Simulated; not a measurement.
# Dielectric response of BaF2 (111) films, part 5 of 5

Wanted: ε of fluorite BaF2 (111) by finite fields on slabs, and the band edges against the vacuum where run.

Plane-wave DFT, PBE, built-in PAW (the session's first sound run).

So far. Step 25 (The bulk crystal): The gap is 6.83 eV. Step 26 (Band edges against the vacuum, levels PBE): The program warns that the averaged potential varies by 0.14 eV in the slab's middle, which these edges carry as an error.

### 27. The bulk with HSE06

This step: plane-wave DFT, HSE06, built-in PAW.

System of this step: fluorite BaF2. The structure is cubic, space group Fm-3m (No. 225). The conventional cell has a = 6.200 Å, b = 6.200 Å, c = 6.200 Å, α = 90.00°, β = 90.00°, γ = 90.00°. Nearest to Ba lie 8 F at 2.68 Å. F has 4 Ba at 2.68 Å nearest. Farther neighbours and most contacts between anions are not listed.

A hybrid functional removes part of the gap error, and is affordable in the small bulk cell.

input.yaml

```yaml
crystal:
  lattice:
    - [0.0, 3.1, 3.1]
    - [3.1, 0.0, 3.1]
    - [3.1, 3.1, 0.0]
  atoms:
    - { symbol: Ba, position: [0.0, 0.0, 0.0] }
    - { symbol: F, position: [0.25, 0.25, 0.25] }
    - { symbol: F, position: [0.75, 0.75, 0.75] }
kpoints:
  mp_grid: { grid: [6, 6, 6] }
hamiltonian:
  xc: hse06
scf:
  occupations: { method: fixed }
  convergence: { dr2_threshold: 1.0e-08 }
output:
  eigenvalues: true
checkpoint:
  write: bulk-hse.run
  compress: false
  write_wavefunctions: false
```

On the command line:

```sh
dft run input.yaml --threads 4 --pin off --max-ram 8192MiB --backend cpu --events-out ev --progress --plain --runs-dir out
```

Numbers of over 12 decimals in the logs are rounded to 6 here.

Output:

```text
[...]
davidson cushion auto → on  (no smearing: the cushion is to keep the highest requested band from converging to the state above it; pin scf.eigensolver.cushion to override)
Crystal: 3 atoms, lattice volume = 59.582 Å³
Basis set: ecut = 420 eV, 1211 PW (Γ)
Bands: 16, of which v1, the nominal top of the filled ones, is band 12 counted from 1 (11 counted from 0)
Symmetry: 48 space group operations
[...]
k-points: 16 of 216
[...]
SCF iter   1: F=—  HF=-7572.403042 eV  |F-HF|=—  |Δ(HF+E_count)|=         —  Δρ=5.81e-4  dr2=7.55e-5  ethr=1.77e-3  ⟨swp⟩=2.2  Hψ=2114  notcnv=0
[...]
SCF iter   2: F=-7572.403989 eV  HF=-7572.403864 eV  |F-HF|=1.25e-4  |Δ(HF+E_count)|=   8.22e-4  Δρ=2.75e-4  dr2=2.22e-5  ethr=3.15e-7  ⟨swp⟩=7.9  Hψ=1367  notcnv=0  defer=32
SCF 1 stopped early in 2 iterations: F = -7572.403989 eV  dr2 = 2.22e-5
[...]
Exchange kernel: α = 0.2500, screened, ω = 0.2079 Å⁻¹, Wigner–Seitz truncation, v(0) = 1046.8628 eV·Å³, q-mesh 6×6×6, nearest image of the exchange supercell L = 26.30 Å, pair-density grid 18×18×18, without the augmentation charges, whose exchange is taken in its separable form by FFT convolution over the k-point mesh (sized by the pseudopotential files, 24×24×24 at the most), smooth part of the exact exchange by density-matrix convolution
Frozen-core exchange: fock
SCF iter   1: F=—  HF=-7576.968891 eV  |F-HF|=—  |Δ(HF+E_count)|=         —  Δρ=8.63e-3  dr2=5.82e-2  ethr=9.26e-7  ⟨swp⟩=10.2  Hψ=1705  notcnv=0
[...]
SCF iter   5: F=—  HF=-7576.956309 eV  |F-HF|=—  |Δ(HF+E_count)|=   1.10e-4  Δρ=7.44e-5  dr2=5.05e-5  ethr=3.24e-9  ⟨swp⟩=6.1  Hψ=1809  notcnv=0  defer=1
eigensolver tolerance schedule calibrated: the retry pair's looser diagonalisation under-reported the residual by θ = 0.65 (0.26/decade); ethr = c·dr2/N_el runs at the constant in force after the calibration composes with the one it found (an armed cap, an earlier calibration), c = 1.4e-2
SCF iter   6: F=—  HF=-7576.956852 eV  |F-HF|=—  |Δ(HF+E_count)|=   5.43e-4  Δρ=7.03e-4  dr2=1.92e-4  ethr=1.32e-9  ⟨swp⟩=8.0  Hψ=1560  notcnv=0  defer=2
SCF iter   7: F=-7576.956789 eV  HF=-7576.956790 eV  |F-HF|=5.63e-7  |Δ(HF+E_count)|=   6.27e-5  Δρ=3.79e-5  dr2=1.22e-6  ethr=1.32e-9  ⟨swp⟩=7.2  Hψ=1426  notcnv=0
SCF 2 stopped early in 7 iterations: F = -7576.956789 eV  dr2 = 1.22e-6
[...]
hybrid outer 1: dexx = +8.058e-3 eV, tail = 1.60e-5 eV
[...]
Frozen-core exchange: fock
SCF iter   1: F=—  HF=-7576.956860 eV  |F-HF|=—  |Δ(HF+E_count)|=         —  Δρ=5.92e-5  dr2=1.72e-6  ethr=3.34e-7  ⟨swp⟩=4.1  Hψ=643  notcnv=0
[...]
SCF iter   5: F=-7576.956860 eV  HF=-7576.956860 eV  |F-HF|=1.52e-9  |Δ(HF+E_count)|=   2.13e-8  Δρ=2.25e-6  dr2=2.15e-9  ethr=8.68e-12  ⟨swp⟩=4.2  Hψ=1429  notcnv=0
eigensolver tolerance schedule: the retry pair's looser diagonalisation over-reported the residual by 0.25 of it (diagonalisation noise at 0.26 of the residual, at the tolerance the schedule requests for it); recorded, not acted on — ethr = c·dr2/N_el stays at c = 1.0e-1
SCF 3 converged in 5 iterations: F = -7576.956860 eV  dr2 = 2.15e-9
hybrid outer 2: dexx = +1.655e-7 eV, tail = 8.66e-9 eV, Δε = 1.82e-3 eV (about 5.57e-5 eV left of the loop's levels)
hybrid SCF converged: 2 outer / 12 inner (+2 warm-up), last move |dexx| = 1.66e-7 eV, tail = 8.66e-9 eV
[...]
Free energy (F): -7576.956860 eV
Frozen-core exchange: fock
[...]
Internal energy: -7576.956860 eV  (E = F + TS)
E sigma→0 (E₀):  -7576.956860 eV
Fermi energy:    1.562320 eV
[...]
--- Band table (eV; the first three rows and the last of 16) ---
  k-point 0: bands = [... 8 lower, 0.0354, 1.4798, 1.4798, 1.4798, 10.3415, 12.9578, 12.9578, 15.3031]
  k-point 1: bands = [... 8 lower, 0.3304, 1.3056, 1.4515, 1.4515, 10.9367, 12.9279, 12.9279, 14.9485]
  k-point 2: bands = [... 8 lower, 0.9026, 1.0312, 1.4163, 1.4163, 12.0491, 12.9161, 12.9161, 14.1164]
  k-point 15: bands = [... 8 lower, 1.2120, 1.2291, 1.2580, 1.3501, 11.0128, 13.1849, 13.7912, 14.3550]
```

Elapsed: 11 s, on 4 threads of Arm Neoverse V1, shared host; peak memory 1.9 GiB; 36 s of CPU time.

This step gave:

```yaml
gap_on_the_k_mesh: 8.779 eV
```

The gap is 8.78 eV.

### 28. Band edges against the vacuum, levels HSE06

This step: plane-wave DFT, PBE, built-in PAW; band edges against the vacuum, bulk levels by HSE06.

System of this step: BaF2 (111), 5 units. The cell holds 15 atoms: 10 F and 5 Ba. Cell: a = 4.384 Å, b = 4.384 Å, c = 34.108 Å, α = 90.0°, β = 90.0°, γ = 120.0°. It derives from BaF2 (fluorite BaF2). Vacuum lies along c.

The same line-up with the hybrid's levels.

align.yaml

```yaml
surface:
  bulk: { run: bulk.run, levels_from: { run: bulk-hse.run } }
  slab: { run: rel5.run, axis: 3 }
  face: plus
  period: 3.57957
```

On the command line:

```sh
dft align-bands align.yaml -- --threads 4 --pin off
```

Output:

```text
plus face
ionisation energy 9.064 eV
electron affinity 0.285 eV
  bulk: levels by hse06 on the potential of pbe; from 15.26 to 18.84 Å its average varies by 0.1424 eV and climbs by -0.0000; the bulk's density to 1.49 % (its layers are strained against the bulk's: take a thicker slab or side, or run the bulk at their strain); the bulk's run parts from the cell's at basis.xc_grid, basis.xc_grid of the levels' run
  vacuum: slopes by 0.0000 eV/Å; line-up 6.7858 eV
  of the bulk's run: of the levels' run: its band edges are its mesh's, and a band can turn off it. A run with kpoints.band_path: { path: [VBM, CBM], npoints: 1 } finds the zone's
[...]
```

The job ended after 0.08 s (4 threads).

This step gave:

| Property | Result |
| --- | --- |
| ionisation energy | 9.064 eV |
| electron affinity | 0.2847 eV |

Check by hand: ionisation energy less affinity, 9.06 − (0.28) = 8.78 eV, is the bulk gap at this level.

The program warns that the averaged potential varies by 0.14 eV in the slab's middle, which these edges carry as an error.

### 29. Varying the input

This step: plane-wave DFT, PBE, built-in PAW.

System of this step: BaF2 (111), 2 units. The cell holds 6 atoms: 4 F and 2 Ba. Its edges and angles: a = 4.384 Å, b = 4.384 Å, c = 23.369 Å, α = 90.0°, β = 90.0°, γ = 120.0°. It derives from BaF2 (fluorite BaF2). Vacuum lies along c.

An input spoilt on purpose, to show how the run answers: it repeats the earlier run at 0.05 V/Å, 2 units with efield.amplitude from 0.05 to 1.5, and scf.max_iter set to 100.

input.yaml

```yaml
crystal:
  lattice:
    - [4.3840620409, 0.0, 0.0]
    - [-2.1920310205, 3.7967090992, 0.0]
    - [0.0, 0.0, 23.3693575035]
  atoms:
    - { symbol: F, position: [0.6666666667, 0.3333333333, 0.3874857408] }
    - { symbol: Ba, position: [0.3333333333, 0.6666666667, 0.4232397269] }
    - { symbol: F, position: [0.0, 0.0, 0.4638692219] }
    - { symbol: F, position: [0.3333333333, 0.6666666667, 0.5361307739] }
    - { symbol: Ba, position: [0.0, 0.0, 0.5767602731] }
    - { symbol: F, position: [0.6666666667, 0.3333333333, 0.6125142634] }
kpoints:
  mp_grid: { grid: [6, 6, 1] }
hamiltonian:
  xc: pbe
scf:
  occupations: { method: fixed }
  convergence: { dr2_threshold: 1.0e-10 }
  max_iter: 100
efield:
  axis: 3
  dipole_correction: true
  ramp_position: 0.97
  ramp_width: 0.06
  amplitude: 1.5
output:
  write_potential: true
  write_density: true
  volumetric_format: npy
```

On the command line:

```sh
dft run input.yaml --threads 4 --pin off --max-ram 8192MiB --backend cpu --events-out ev --progress --plain --runs-dir out
```

Output:

```text
[...]
Crystal: 6 atoms, lattice volume = 388.983 Å³
Basis set: ecut = 420 eV, 7693 PW (Γ)
Bands: 30, of which v1, the nominal top of the filled ones, is band 24 counted from 1 (23 counted from 0)
Symmetry: 6 space group operations
k-points: 7 of 36 (time reversal used)
[...]
SCF iter   1: F=—  HF=-15150.126228 eV  |F-HF|=—  |Δ(HF+E_count)|=         —  Δρ=5.88e-2  dr2=1.57e1  ethr=3.10e-3  p=1.402 e·Å  D=6.52e-1 V/Å  ΔV_dip=-15.24 eV  dr2_dipole=4.79e-1  V_vac-E_F(+/−)=23.28/11.98 eV  ⟨swp⟩=7.4  Hψ=1022  notcnv=0  defer=26
[...]
SCF iter  16: F=-15144.712319 eV  HF=-15144.712319 eV  |F-HF|=1.26e-10  |Δ(HF+E_count)|=   1.09e-9  Δρ=1.88e-7  dr2=8.24e-11  ethr=1.00e-12  p=0.595 e·Å  D=2.77e-1 V/Å  ΔV_dip=-6.47 eV  dr2_dipole=1.67e-12  V_vac-E_F(+/−)=18.24/-1.40 eV  ⟨swp⟩=22.0  Hψ=1887  notcnv=0
WARN: efield: at this solve's end the planar-averaged density reaches 1.14e-5 e/Å³ inside the ramp window [0.9272, 0.1987] (bound 1e-5 e/Å³); the window's nearer edge stands 4.41 Å from this solve's nearest atom along the axis. Its free energy, forces, stress, dipole, levels and responses can be off, and this figure does not tell by how much. A short vacuum, a low `basis.ecutwfc` or `basis.ecutrho_ratio` and negative occupations (`scf.occupations.method`) can put density there. See the manual's quickstart, § The vacuum guard
SCF 1 converged in 16 iterations: F = -15144.712319 eV  dr2 = 8.24e-11
[...]
SCF converged after 16 iterations
[...]
Free energy (F): -15144.712319 eV
[...]
Internal energy: -15144.712319 eV  (E = F + TS)
E sigma→0 (E₀):  -15144.712319 eV
Fermi energy:    -2.628712 eV
Dipole field:    D = 0.276938 V/Å  (p = 0.595321 e·Å, saw-weighted, corrected)
Work function:   not extracted (applied field tilts the vacuum); planar V_es + V_field profile in the machine report
[...]
Vacuum region:   at the solve's end the planar-averaged density reaches 1.14e-5 e/Å³ inside the ramp window [0.9272, 0.1987] (bound 1e-5 e/Å³)
[...]
--- Band table (eV; the first three rows and the last of 7) ---
  k-point 0: bands = [... 20 lower, -4.5262, -2.8777, -2.8777, -2.7979, -2.5379, -0.0699, 2.3346, 3.5335, ... 2 higher]
  k-point 1: bands = [... 20 lower, -4.5095, -2.9783, -2.8614, -2.7181, -2.2513, 0.2127, 2.6525, 3.1600, ... 2 higher]
  k-point 2: bands = [... 20 lower, -4.3664, -2.9734, -2.8164, -2.6535, -1.3979, 0.9698, 1.9337, 2.7438, ... 2 higher]
  k-point 6: bands = [... 20 lower, -4.1712, -2.8857, -2.7285, -2.6907, 0.7886, 0.8556, 0.9053, 2.2499, ... 2 higher]
```

Run time: 4.9 s. Hardware: 4 threads; peak memory 0.59 GiB.

```
                     quantity  this run  earlier run  difference
dipole along the normal (e·Å)    0.5953      0.01949        0.58
       gap on the k-mesh (eV)   0.09081        6.090        -6.0
```

The applied field differs between the two, so the dipoles differ in any case.

Besides the dipole, what moves beyond 0.01 in its unit (for the dipole 0.5 % and 5e-5 e·Å): gap on the k-mesh (-6 eV).

In so strong a field the program warns of density in the ramp of the sawtooth; these numbers are not the system's.

### 30. The same run with other settings

Another changed input: it repeats the earlier run at 0.05 V/Å, 2 units with scf.occupations.method from fixed to gaussian, scf.occupations.width to 0.1 and kpoints.mp_grid.grid from [6, 6, 1] to [3, 3, 1].

input.yaml: that of step 29 with these lines changed.

```diff
@@ -13,3 +13,3 @@
 kpoints:
-  mp_grid: { grid: [6, 6, 1] }
+  mp_grid: { grid: [3, 3, 1] }
 hamiltonian:
@@ -17,5 +17,4 @@
 scf:
-  occupations: { method: fixed }
+  occupations: { method: gaussian, width: 0.1 }
   convergence: { dr2_threshold: 1.0e-10 }
-  max_iter: 100
 efield:
@@ -25,3 +24,3 @@
   ramp_width: 0.06
-  amplitude: 1.5
+  amplitude: 0.05
 output:
```

Output:

```text
[...]
Crystal: 6 atoms, lattice volume = 388.983 Å³
Basis set: ecut = 420 eV, 7693 PW (Γ)
Bands: 30, of which v1, the nominal top of the filled ones, is band 24 counted from 1 (23 counted from 0)
Symmetry: 6 space group operations
k-points: 3 of 9 (time reversal used)
[...]
SCF iter   1: F=—  HF=-15148.654425 eV  |F-HF|=—  |Δ(HF+E_count)|=         —  Δρ=5.68e-2  dr2=1.40e1  ethr=3.10e-3  p=0.035 e·Å  D=1.63e-2 V/Å  ΔV_dip=-0.38 eV  dr2_dipole=2.44e-4  V_vac-E_F(+/−)=9.52/8.83 eV  ⟨swp⟩=14.0  Hψ=615  notcnv=0
[...]
SCF iter  12: F=-15144.270355 eV  HF=-15144.270355 eV  |F-HF|=1.82e-12  |Δ(HF+E_count)|=  1.42e-10  Δρ=1.35e-7  dr2=4.22e-11  ethr=1.00e-12  p=0.019 e·Å  D=9.06e-3 V/Å  ΔV_dip=-0.21 eV  dr2_dipole=1.17e-13  V_vac-E_F(+/−)=4.67/3.81 eV  ⟨swp⟩=18.0  Hψ=560  notcnv=0
SCF 1 converged in 12 iterations: F = -15144.270355 eV  dr2 = 4.22e-11
[...]
SCF converged after 12 iterations
Free energy (F): -15144.270355 eV
[...]
Internal energy: -15144.270355 eV  (E = F + TS)
E sigma→0 (E₀):  -15144.270355 eV
Fermi energy:    -0.999134 eV
Dipole field:    D = 0.009063 V/Å  (p = 0.019483 e·Å, saw-weighted, corrected)
Work function:   not extracted (applied field tilts the vacuum); planar V_es + V_field profile in the machine report
[...]
--- Band table (eV) ---
  k-point 0: bands = [... 20 lower, -4.1806, -4.1806, -4.0971, -4.0971, 2.0588, 2.4522, 3.2160, 3.9510, ... 2 higher]
  k-point 1: bands = [... 20 lower, -4.2506, -4.1512, -4.1173, -4.0600, 3.1415, 3.3545, 3.6548, 4.2973, ... 2 higher]
  k-point 2: bands = [... 20 lower, -4.2535, -4.1725, -4.1397, -4.1329, 3.6833, 3.8070, 3.9241, 4.3688, ... 2 higher]
```

Run time: 2.3 s. Hardware: 4 threads; peak memory 0.48 GiB.

```
                     quantity  this run  earlier run  difference
dipole along the normal (e·Å)   0.01948      0.01949     -1.9e-6
       gap on the k-mesh (eV)     6.119        6.090       0.029
```

What moves beyond 0.01 in its unit (for the dipole 0.5 % and 5e-5 e·Å): gap on the k-mesh (+0.0288 eV).

The change shows in the results, which are not taken further.

### 31. What came out

```json
{"electronic ε from the thickness series": "2.34", "static ε from the thickness series": "9.27", "local electronic ε, middle of 5 units": "2.34", "ionisation energy, levels by PBE": "7.49 eV", "electron affinity, levels by PBE": "0.666 eV", "ionisation energy, levels by HSE06": "9.06 eV", "electron affinity, levels by HSE06": "0.285 eV"}
```

**Reading.** The films give an electronic ε of 2.34 and a static ε of 9.27. The slope of the series and the field inside the thickest film give 2.34 and 2.34, in agreement. Ions raise ε from 2.34 to 9.27. HSE06 levels deepen the valence edge by 1.57 eV on the same PBE surface dipole. The alignment warns that the averaged potential still varies by 0.14 eV in the slab's middle, which the band edges carry as an error. The in-plane lattice constants are held at typed bulk values. Semilocal functionals tend to overestimate the electronic ε a little.

[Logs are printed without paths, hosts, clocks, repeated set-up lines and the standing remarks that a program may print on its own settings, such as how far it seeks lower states.]

[Hosts, paths, dates, database ids (printed as entryN), source tags and the programs' standing remarks are cut or masked in the printed files.]

[Maps of the electrostatic potential energy from the program leave out the sawtooth potential of an applied field or a dipole correction, so their vacuum need not be flat; planar profiles and work functions include it.]
